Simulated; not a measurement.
Entries from a set of simulations; values are calculated unless marked as measured.

```cif
data_hf12s
_symmetry_space_group_name_H-M 'P 1'
_symmetry_Int_Tables_number 1
_cell_length_a 5.5426
_cell_length_b 5.5426
_cell_length_c 26.7708
_cell_angle_alpha 90.000
_cell_angle_beta 90.000
_cell_angle_gamma 60.000
_cell_volume 712.22
loop_
_atom_site_label
_atom_site_type_symbol
_atom_site_fract_x
_atom_site_fract_y
_atom_site_fract_z
_atom_site_occupancy
Hf1 Hf 0.00000 0.33333 0.31751 1
Hf2 Hf 0.33333 0.66667 0.31751 1
Hf3 Hf 0.66667 0.00000 0.31751 1
Hf4 Hf 0.00000 0.00000 0.41206 1
Hf5 Hf 0.33333 0.33333 0.41206 1
Hf6 Hf 0.66667 0.66667 0.41206 1
Hf7 Hf 0.00000 0.33333 0.50820 1
Hf8 Hf 0.33333 0.66667 0.50820 1
Hf9 Hf 0.66667 0.00000 0.50840 1
Hf10 Hf 0.99456 0.00000 0.59906 1
Hf11 Hf 0.33877 0.32790 0.59906 1
Hf12 Hf 0.66667 0.67210 0.59906 1
S13 S 0.66667 0.00000 0.66524 1
_calc_subject 'Simulated STM of Hf(0001)-(√3×√3)R30°-S, hcp site'
_calc_method 'plane-wave DFT, PBE-D3(BJ), built-in PAW; Tersoff-Hamann images (and 3 further levels or steps)'
_calc_program 'unnamed code'
_calc_settings_of_one_run 'cutoff 420 eV, 12×12×1 k-mesh, Fermi-Dirac occupations, smearing width 0.05 eV, surface Hf(0001)-(√3×√3)R30°-S, hcp site, biases (-0.05, -0.4, -1.2, 0.05, 0.4, 1.2) V, heights (3, 4.5) Å'
_calc_cost '6 runs, 12 min in all on 4 threads of Arm Neoverse V2, shared host (the runs of this entry)'
_calc_notes 'The program’s warnings: xc potential rough in thin density. Windows of 0.1 eV or less hold few states of the mesh, so their images are sensitive to sampling. The in-plane cell was held at the value typed in, not relaxed. Spin-orbit coupling is left out, which matters for the bands of elements this heavy.'
_calc_work_function '4.49 eV'
_calc_filled_states_sample_bias_minus_0p05_v_setpoint_the_mean_density_at_3_a 'corrugation 1.2 Å, highest over S'
_calc_filled_states_sample_bias_minus_0p05_v_setpoint_the_mean_density_at_4p5_a 'corrugation 0.67 Å, highest over S'
_calc_filled_states_sample_bias_minus_0p4_v_setpoint_the_mean_density_at_3_a 'corrugation 0.52 Å, highest over S'
_calc_filled_states_sample_bias_minus_0p4_v_setpoint_the_mean_density_at_4p5_a 'corrugation 0.23 Å, highest over S'
_calc_filled_states_sample_bias_minus_1p2_v_setpoint_the_mean_density_at_3_a 'corrugation 0.92 Å, highest over S'
_calc_filled_states_sample_bias_minus_1p2_v_setpoint_the_mean_density_at_4p5_a 'corrugation 0.65 Å, highest over S'
_calc_empty_states_sample_bias_plus_0p05_v_setpoint_the_mean_density_at_3_a 'corrugation 0.42 Å, highest over S'
_calc_empty_states_sample_bias_plus_0p05_v_setpoint_the_mean_density_at_4p5_a 'corrugation 0.18 Å, highest over S'
_calc_empty_states_sample_bias_plus_0p4_v_setpoint_the_mean_density_at_3_a 'corrugation 0.20 Å, highest over Hf'
_calc_empty_states_sample_bias_plus_0p4_v_setpoint_the_mean_density_at_4p5_a 'corrugation 0.068 Å, highest over Hf'
_calc_empty_states_sample_bias_plus_1p2_v_setpoint_the_mean_density_at_3_a 'corrugation 0.20 Å, highest over S'
_calc_empty_states_sample_bias_plus_1p2_v_setpoint_the_mean_density_at_4p5_a 'corrugation 0.15 Å, highest 1.8 Å off the nearest upper atom (Hf)'
```

[Logs are printed without paths, hosts, clocks, repeated set-up lines and the standing remarks that a program may print on its own settings, such as how far it seeks lower states.]

[Hosts, paths, dates, database ids (printed as entryN), source tags and the programs' standing remarks are cut or masked in the printed files.]
